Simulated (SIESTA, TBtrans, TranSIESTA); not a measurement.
# Transport through CO in line between two Si chains (relaxed at zero bias, lead layers held), part 2 of 3

Aim: the current through CO in line between two Si chains (relaxed at zero bias, lead layers held) as the bias grows, with the potential solved under bias. The current runs along the third cell vector; the first and last atoms are layers of the leads.

SIESTA 5.4.2, TranSIESTA 5.4.2 and TBtrans 5.4.2; PBEsol, numerical atomic orbitals (DZP), PseudoDojo norm-conserving files converted to PSML; Green functions with half-infinite leads (the session's first sound run).

So far, transmission at the Fermi level: step 5 (transmission at zero bias, case first run) 1.51. Also open channels of the lead: step 5 3.00.

**6. The open system under bias, bias 0.1 V**

This step: PBEsol, numerical atomic orbitals (DZP), PseudoDojo norm-conserving files converted to PSML; open system by non-equilibrium Green functions (TranSIESTA 5.4.2).

The lower lead's level is set to +0.05 eV and the upper one's to -0.05 eV. The run starts from the density of the voltage before, since a large jump in bias often fails to converge.

Contents of DEV.fdf:

```
SystemLabel DEV
NumberOfAtoms 14
NumberOfSpecies 3
%block ChemicalSpeciesLabel
  1 14 Si
  2 6 C
  3 8 O
%endblock ChemicalSpeciesLabel
LatticeConstant 1.0 Ang
%block LatticeVectors
  9.000000 0.000000 0.000000
  0.000000 9.000000 0.000000
  0.000000 0.000000 28.612900
%endblock LatticeVectors
AtomicCoordinatesFormat Ang
%block AtomicCoordinatesAndAtomicSpecies
  4.500000 4.500000 1.100000 1
  4.500000 4.500000 3.300000 1
  4.500000 4.500000 5.500000 1
  4.500000 4.500000 7.700000 1
  4.500000 4.500000 9.790462 1
  4.500000 4.500000 11.898989 1
  4.500000 4.500000 13.531720 2
  4.500000 4.500000 14.783040 3
  4.500000 4.500000 16.473397 1
  4.500000 4.500000 18.746381 1
  4.500000 4.500000 20.912900 1
  4.500000 4.500000 23.112900 1
  4.500000 4.500000 25.312900 1
  4.500000 4.500000 27.512900 1
%endblock AtomicCoordinatesAndAtomicSpecies
XC.Functional GGA
XC.Authors PBEsol
PAO.BasisSize DZP
PAO.EnergyShift 0.01 Ry
PAO.SplitNorm 0.15
Mesh.Cutoff 300 Ry
ElectronicTemperature 300 K
Spin non-polarized
MaxSCFIterations 120
SCF.MustConverge true
SCF.DM.Tolerance 0.002
SCF.H.Tolerance 0.03 eV
TS.SCF.DM.Tolerance 0.0001
TS.SCF.H.Tolerance 3.675e-04 Ry
SCF.Mixer.Method Pulay
SCF.Mixer.Weight 0.1
SCF.Mixer.History 4
WriteMullikenPop 1
%block kgrid.MonkhorstPack
  1 0 0 0.0
  0 1 0 0.0
  0 0 6 0.0
%endblock kgrid.MonkhorstPack
%block TS.Elecs
  Left
  Right
%endblock TS.Elecs
%block TS.Elec.Left
  HS ELEC.TSHS
  DM-init bulk
  chemical-potential Left
  semi-inf-direction -A3
  electrode-position 1
  bulk true
  Eta 0.0001 eV
  Out-of-core true
  tbt.Out-of-core false
%endblock TS.Elec.Left
%block TS.Elec.Right
  HS ELEC.TSHS
  DM-init bulk
  chemical-potential Right
  semi-inf-direction +A3
  electrode-position end -1
  bulk true
  Eta 0.0001 eV
  Out-of-core true
  tbt.Out-of-core false
%endblock TS.Elec.Right
%block TS.ChemPots
  Left
  Right
%endblock TS.ChemPots
%block TS.ChemPot.Left
  mu V/2
  contour.eq
    begin
      C-Left
      T-Left
    end
%endblock TS.ChemPot.Left
%block TS.Contour.C-Left
  part circle
  from -40.0 eV + V/2 to -10 kT + V/2
  points 25
  method g-legendre
%endblock TS.Contour.C-Left
%block TS.Contour.T-Left
  part tail
  from prev to inf
  points 10
  method g-fermi
%endblock TS.Contour.T-Left
%block TS.ChemPot.Right
  mu -V/2
  contour.eq
    begin
      C-Right
      T-Right
    end
%endblock TS.ChemPot.Right
%block TS.Contour.C-Right
  part circle
  from -40.0 eV - V/2 to -10 kT - V/2
  points 25
  method g-legendre
%endblock TS.Contour.C-Right
%block TS.Contour.T-Right
  part tail
  from prev to inf
  points 10
  method g-fermi
%endblock TS.Contour.T-Right
TS.Elecs.Neglect.Principal true
TS.Contours.Eq.Pole 2.5 eV
%block TS.Contours.nEq
  neq
%endblock TS.Contours.nEq
%block TS.Contour.nEq.neq
  part line
  from -|V|/2 - 5 kT to |V|/2 + 5 kT
  delta 0.02 eV
  method mid-rule
%endblock TS.Contour.nEq.neq
SaveElectrostaticPotential true
DM.UseSaveDM true
SolutionMethod transiesta
TS.Voltage 0.1 eV
TS.SCF.dQ.Converge false
TS.Contours.nEq.Eta 0.005 eV
```

Run with:

```
> OMP_NUM_THREADS=1 mpirun -n 4 siesta DEV.fdf > main.scf0.1.out
```

It took 9.9 s on 4 MPI ranks of Arm Neoverse V2, shared host; peak memory 1.1 GiB.

This step gave:

```yaml
excess_charge_of_the_open_region: 0.0116 e
```

Electrostatic, mean over the points within 1.5 Å of the atoms' projections. The potential energy less that at 0 V, bias 0.1 V by z:

```
z (Å)  potential energy less that at 0 V, bias 0.1 V (eV)
    0                                              0.0500
    1                                              0.0481
    2                                              0.0463
    3                                              0.0446
    4                                              0.0432
    5                                              0.0423
    6                                              0.0429
    7                                              0.0470
    8                                              0.0468
    9                                              0.0388
   10                                              0.0346
   11                                              0.0182
   12                                             0.00657
   13                                              0.0129
   14                                             0.00652
   15                                            -0.00684
   16                                             -0.0168
   17                                             -0.0255
   18                                             -0.0390
   19                                             -0.0263
   20                                             -0.0431
   21                                             -0.0495
   22                                             -0.0432
   23                                             -0.0418
   24                                             -0.0424
   25                                             -0.0438
   26                                             -0.0455
   27                                             -0.0473
   28                                             -0.0492
```

The open region is not held to a fixed charge; it ends 0.012 electron over neutrality, which is small. Over a third of the bias falls in the electrode layers or within 2 Å of them; a longer scattering region was not tried.

**7. Transmission and current under bias, bias 0.1 V**

This step: PBEsol, numerical atomic orbitals (DZP), PseudoDojo norm-conserving files converted to PSML; open system by non-equilibrium Green functions (TBtrans 5.4.2).

The transmission is formed anew from the Hamiltonian under bias, and the current is its integral weighted by the difference of the leads' Fermi functions.

Contents of TBT.fdf:

```
TS.Voltage 0.1 eV
%block TBT.k
  1 0 0 0.0
  0 1 0 0.0
  0 0 1 0.0
%endblock TBT.k
%block TBT.Contour.line
  from -2.0125 eV to 2.0125 eV
  delta 0.025 eV
  method mid-rule
%endblock TBT.Contour.line
TBT.T.Bulk true
TBT.DOS.Gf true
TBT.T.Eig 3
TBT.Elecs.Eta 0.0001 eV
TBT.DOS.A true
TBT.Current.Orb true
%include DEV.fdf
```

Run with:

```
> OMP_NUM_THREADS=1 mpirun -n 4 tbtrans TBT.fdf > main.tbt0.1.out
```

Run time: 1.2 s. Hardware: 4 MPI ranks; peak memory 0.19 GiB.

Numbers from this step:

| Property | Result |
| --- | --- |
| transmission at the Fermi level | 1.523 |
| current | 1.18e-5 A, both spins |

One spin; bias 0.1 V; set to 0 where a lead has no channel. Table of transmission by energy, zero at the mean Fermi level:

```
energy (eV)  transmission
     -2.000             0
     -1.900             0
     -1.800             0
     -1.700             0
     -1.600             0
     -1.500             0
     -1.400             0
     -1.300             0
     -1.200         0.317
     -1.100         0.555
     -1.000         0.771
     -0.900         0.960
     -0.800          1.15
     -0.700          1.28
     -0.600          1.37
     -0.500          1.43
     -0.400          1.47
     -0.300          1.50
     -0.200          1.51
     -0.100          1.52
     -0.025          1.52
      0.000          1.52
      0.100          1.52
      0.200          1.51
      0.300          1.49
      0.400          1.47
      0.500          1.45
      0.600          1.42
      0.700          1.39
      0.800          1.36
      0.900          1.33
      1.000          1.30
      1.100          1.27
      1.200          1.23
      1.300          1.20
      1.400          1.17
      1.500          1.14
      1.600          1.11
      1.700          1.09
      1.800          1.06
      1.900          1.03
      2.000          1.01
```

The current is 11.8 μA for both spins, so I/V is 1.52 G0. TBtrans prints one spin, half of that. By hand: Landauer's sum over the window from -0.05 to 0.05 eV: T at five even points is 1.52, 1.52, 1.52, 1.52, 1.52, Simpson's rule gives a mean of 1.52, and I ≈ 77.48 µS × 1.52 × 0.1 V = 11.8 μA, with sharp Fermi edges.

**8. Self-consistent junction under bias, bias 0.2 V**

This step: PBEsol, numerical atomic orbitals (DZP), PseudoDojo norm-conserving files converted to PSML; open system by non-equilibrium Green functions (TranSIESTA 5.4.2).

The bias moves on to 0.2 V from the last converged density.

Changes to DEV.fdf since step 6:

```diff
@@ -138,3 +138,3 @@
 SolutionMethod transiesta
-TS.Voltage 0.1 eV
+TS.Voltage 0.2 eV
 TS.SCF.dQ.Converge false
```

Run with:

```
> OMP_NUM_THREADS=1 mpirun -n 4 siesta DEV.fdf > main.scf0.2.out
```

Run time: 8.8 s. Hardware: 4 MPI ranks; peak memory 1.1 GiB.

Electrostatic, mean over the points within 1.5 Å of the atoms' projections. Table of potential energy less that at 0 V, bias 0.2 V by z:

z (Å), potential energy less that at 0 V, bias 0.2 V (eV) and a bar from the least value:
```
        0      0.100 ##############################
        1      0.096 #############################
        2      0.093 #############################
        3      0.090 ############################
        4      0.087 ############################
        5      0.085 ############################
        6      0.086 ############################
        7      0.095 #############################
        8      0.095 #############################
        9      0.079 ###########################
       10      0.070 ##########################
       11      0.037 #####################
       12      0.014 #################
       13      0.026 ###################
       14      0.013 #################
       15     -0.014 #############
       16     -0.035 ##########
       17     -0.051 #######
       18     -0.077 ###
       19     -0.055 #######
       20     -0.088 ##
       21     -0.100 
       22     -0.088 ##
       23     -0.084 ##
       24     -0.085 ##
       25     -0.088 ##
       26     -0.091 #
       27     -0.095 #
       28     -0.098
```

The open region is not held to a fixed charge; it ends 0.012 electron over neutrality, which is small. Over a third of the bias falls in the electrode layers or within 2 Å of them; a longer scattering region was not tried.

**9. Transmission and current under bias, bias 0.2 V**

This step: PBEsol, numerical atomic orbitals (DZP), PseudoDojo norm-conserving files converted to PSML; open system by non-equilibrium Green functions (TBtrans 5.4.2).

Changes to TBT.fdf since step 7:

```diff
@@ -1,2 +1,2 @@
-TS.Voltage 0.1 eV
+TS.Voltage 0.2 eV
 %block TBT.k
```

Run with:

```
> OMP_NUM_THREADS=1 mpirun -n 4 tbtrans TBT.fdf > main.tbt0.2.out
```

Wall time 1.2 s (4 MPI ranks); peak memory 0.19 GiB.

One spin; bias 0.2 V; set to 0 where a lead has no channel. The transmission by energy, zero at the mean Fermi level:

```
energy (eV)  transmission
     -2.000             0
     -1.900             0
     -1.800             0
     -1.700             0
     -1.600             0
     -1.500             0
     -1.400             0
     -1.300             0
     -1.200         0.227
     -1.100         0.518
     -1.000         0.748
     -0.900         0.953
     -0.800          1.14
     -0.700          1.29
     -0.600          1.38
     -0.500          1.45
     -0.400          1.49
     -0.300          1.52
     -0.200          1.53
     -0.100          1.54
     -0.075          1.54
      0.000          1.54
      0.100          1.53
      0.200          1.52
      0.300          1.50
      0.400          1.48
      0.500          1.45
      0.600          1.42
      0.700          1.39
      0.800          1.36
      0.900          1.32
      1.000          1.29
      1.100          1.26
      1.200          1.23
      1.300          1.20
      1.400          1.17
      1.500          1.14
      1.600          1.11
      1.700          1.08
      1.800          1.06
      1.900          1.03
      2.000          1.01
```

The current is 23.8 μA for both spins, so I/V is 1.54 G0. TBtrans prints one spin, half of that.

**10. Self-consistent junction under bias, bias 0.4 V**

This step: PBEsol, numerical atomic orbitals (DZP), PseudoDojo norm-conserving files converted to PSML; open system by non-equilibrium Green functions (TranSIESTA 5.4.2).

The bias moves on to 0.4 V from the last converged density.

Changes to DEV.fdf since step 8:

```diff
@@ -138,3 +138,3 @@
 SolutionMethod transiesta
-TS.Voltage 0.2 eV
+TS.Voltage 0.4 eV
 TS.SCF.dQ.Converge false
```

Run with:

```
> OMP_NUM_THREADS=1 mpirun -n 4 siesta DEV.fdf > main.scf0.4.out
```

The job ended after 10 s (4 MPI ranks; peak memory 1.1 GiB).

Electrostatic, mean over the points within 1.5 Å of the atoms' projections. The potential energy less that at 0 V, bias 0.4 V by z:

z (Å), potential energy less that at 0 V, bias 0.4 V (eV) and a bar from the least value:
```
        0      0.200 ##############################
        1      0.192 #############################
        2      0.185 #############################
        3      0.178 ############################
        4      0.172 ############################
        5      0.168 ############################
        6      0.170 ############################
        7      0.186 #############################
        8      0.185 #############################
        9      0.149 ##########################
       10      0.133 #########################
       11      0.069 ####################
       12      0.025 #################
       13      0.047 ##################
       14      0.022 #################
       15     -0.030 #############
       16     -0.073 #########
       17     -0.098 ########
       18     -0.152 ###
       19     -0.112 ######
       20     -0.175 ##
       21     -0.198 
       22     -0.174 ##
       23     -0.168 ##
       24     -0.170 ##
       25     -0.175 ##
       26     -0.182 #
       27     -0.189 #
       28     -0.197
```

The open region is not held to a fixed charge; it ends 0.011 electron over neutrality, which is small. Over a third of the bias falls in the electrode layers or within 2 Å of them; a longer scattering region was not tried.

**11. Transmission and current under bias, bias 0.4 V**

This step: PBEsol, numerical atomic orbitals (DZP), PseudoDojo norm-conserving files converted to PSML; open system by non-equilibrium Green functions (TBtrans 5.4.2).

Changes to TBT.fdf since step 9:

```diff
@@ -1,2 +1,2 @@
-TS.Voltage 0.2 eV
+TS.Voltage 0.4 eV
 %block TBT.k
```

Run with:

```
> OMP_NUM_THREADS=1 mpirun -n 4 tbtrans TBT.fdf > main.tbt0.4.out
```

Wall time 1.2 s (4 MPI ranks); peak memory 0.19 GiB.

One spin; bias 0.4 V; set to 0 where a lead has no channel. Table of transmission by energy, zero at the mean Fermi level:

```
energy (eV)  transmission
     -2.000             0
     -1.900             0
     -1.800             0
     -1.700             0
     -1.600             0
     -1.500             0
     -1.400             0
     -1.300             0
     -1.200             0
     -1.100         0.308
     -1.000         0.657
     -0.900         0.917
     -0.800          1.12
     -0.700          1.30
     -0.600          1.42
     -0.500          1.49
     -0.400          1.54
     -0.300          1.57
     -0.200          1.58
     -0.125          1.58
     -0.100          1.58
      0.000          1.57
      0.100          1.56
      0.200          1.54
      0.300          1.51
      0.400          1.48
      0.500          1.45
      0.600          1.42
      0.700          1.38
      0.800          1.35
      0.900          1.31
      1.000          1.28
      1.100          1.24
      1.200          1.21
      1.300          1.18
      1.400          1.15
      1.500          1.12
      1.600          1.10
      1.700          1.07
      1.800          1.05
      1.900          1.02
      2.000          1.00
```

The current is 48.6 μA for both spins, so I/V is 1.57 G0. TBtrans prints one spin, half of that. By hand: Landauer's sum over the window from -0.2 to 0.2 eV: T at five even points is 1.58, 1.58, 1.57, 1.56, 1.54, Simpson's rule gives a mean of 1.57, and I ≈ 77.48 µS × 1.57 × 0.4 V = 48.6 μA, with sharp Fermi edges.

**12. Self-consistent junction under bias, bias 0.7 V**

This step: PBEsol, numerical atomic orbitals (DZP), PseudoDojo norm-conserving files converted to PSML; open system by non-equilibrium Green functions (TranSIESTA 5.4.2).

The bias moves on to 0.7 V from the last converged density.

Changes to DEV.fdf since step 10:

```diff
@@ -138,3 +138,3 @@
 SolutionMethod transiesta
-TS.Voltage 0.4 eV
+TS.Voltage 0.7 eV
 TS.SCF.dQ.Converge false
```

Run with:

```
> OMP_NUM_THREADS=1 mpirun -n 4 siesta DEV.fdf > main.scf0.7.out
```

Run time: 13 s. Hardware: 4 MPI ranks; peak memory 1.1 GiB.

Electrostatic, mean over the points within 1.5 Å of the atoms' projections. The potential energy less that at 0 V, bias 0.7 V by z:

z (Å), potential energy less that at 0 V, bias 0.7 V (eV) and a bar from the least value:
```
        0      0.350 ##############################
        1      0.336 #############################
        2      0.323 #############################
        3      0.310 ############################
        4      0.298 ############################
        5      0.290 ###########################
        6      0.293 ############################
        7      0.321 #############################
        8      0.318 #############################
        9      0.246 #########################
       10      0.222 #########################
       11      0.114 ####################
       12      0.042 #################
       13      0.074 ##################
       14      0.031 ################
       15     -0.055 #############
       16     -0.136 #########
       17     -0.166 ########
       18     -0.256 ####
       19     -0.202 ######
       20     -0.309 ##
       21     -0.346 
       22     -0.304 ##
       23     -0.294 ##
       24     -0.297 ##
       25     -0.306 ##
       26     -0.318 #
       27     -0.331 #
       28     -0.344
```

The open region is not held to a fixed charge; it ends 0.0087 electron over neutrality, which is small. Over a third of the bias falls in the electrode layers or within 2 Å of them; a longer scattering region was not tried.

**13. Side by side**

The series side by side:

```
bias (V)  excess charge of the open region (e)
     0.1                                0.0116
     0.2                                0.0116
     0.4                                0.0109
     0.7                               0.00868
```

The potential energy less that at 0 V (0.1) oscillates, so the rows of the table below give means over windows of 5.82 Å about each position, cut where the curve ends. Its maxima inside the range that stand out by 2 % of the span (Å: eV): 7.5: 0.0487, 13.4: 0.0164, 19.2: -0.0259, 23.2: -0.0418. Its minima: 5.2: 0.0423, 12.3: 0.00518, 18.1: -0.0393, 20.6: -0.0509.

The runs together. Table of potential energy less that at 0 V by z; means over each step:

```
z (Å)  0.1 (eV)  0.2 (eV)  0.4 (eV)  0.7 (eV)
 2.91    0.0452    0.0907     0.180     0.313
 8.73    0.0370    0.0751     0.145     0.245
14.55  -0.00386  -0.00793   -0.0181   -0.0356
20.37   -0.0402   -0.0816    -0.162    -0.283
26.19   -0.0455   -0.0914    -0.182    -0.318
```

**14. Transmission and current under bias, bias 0.7 V**

This step: PBEsol, numerical atomic orbitals (DZP), PseudoDojo norm-conserving files converted to PSML; open system by non-equilibrium Green functions (TBtrans 5.4.2).

Changes to TBT.fdf since step 11:

```diff
@@ -1,2 +1,2 @@
-TS.Voltage 0.4 eV
+TS.Voltage 0.7 eV
 %block TBT.k
```

Run with:

```
> OMP_NUM_THREADS=1 mpirun -n 4 tbtrans TBT.fdf > main.tbt0.7.out
```

Elapsed: 1.2 s, on 4 MPI ranks; peak memory 0.2 GiB.

One spin; bias 0.7 V; set to 0 where a lead has no channel. Table of transmission by energy, zero at the mean Fermi level:

```
energy (eV)  transmission
     -2.000             0
     -1.900             0
     -1.800             0
     -1.700             0
     -1.600             0
     -1.500             0
     -1.400             0
     -1.300             0
     -1.200             0
     -1.100             0
     -1.000             0
     -0.900         0.728
     -0.800          1.08
     -0.700          1.31
     -0.600          1.45
     -0.500          1.57
     -0.400          1.62
     -0.300          1.64
     -0.225          1.65
     -0.200          1.65
     -0.100          1.64
      0.000          1.62
      0.100          1.60
      0.200          1.57
      0.300          1.53
      0.400          1.49
      0.500          1.45
      0.600          1.41
      0.700          1.37
      0.800          1.33
      0.900          1.29
      1.000          1.25
      1.100          1.22
      1.200          1.19
      1.300          1.16
      1.400          1.13
      1.500          1.10
      1.600          1.08
      1.700          1.06
      1.800          1.04
      1.900          1.02
      2.000         0.996
```

The current is 87.0 μA for both spins, so I/V is 1.60 G0. TBtrans prints one spin, half of that.

(Part 2 of 3 ends here.)

[Logs are printed without paths, hosts, clocks, repeated set-up lines and the standing remarks that a program may print on its own settings, such as how far it seeks lower states.]

[Hosts, paths, dates, database ids (printed as entryN), source tags and the programs' standing remarks are cut or masked in the printed files.]
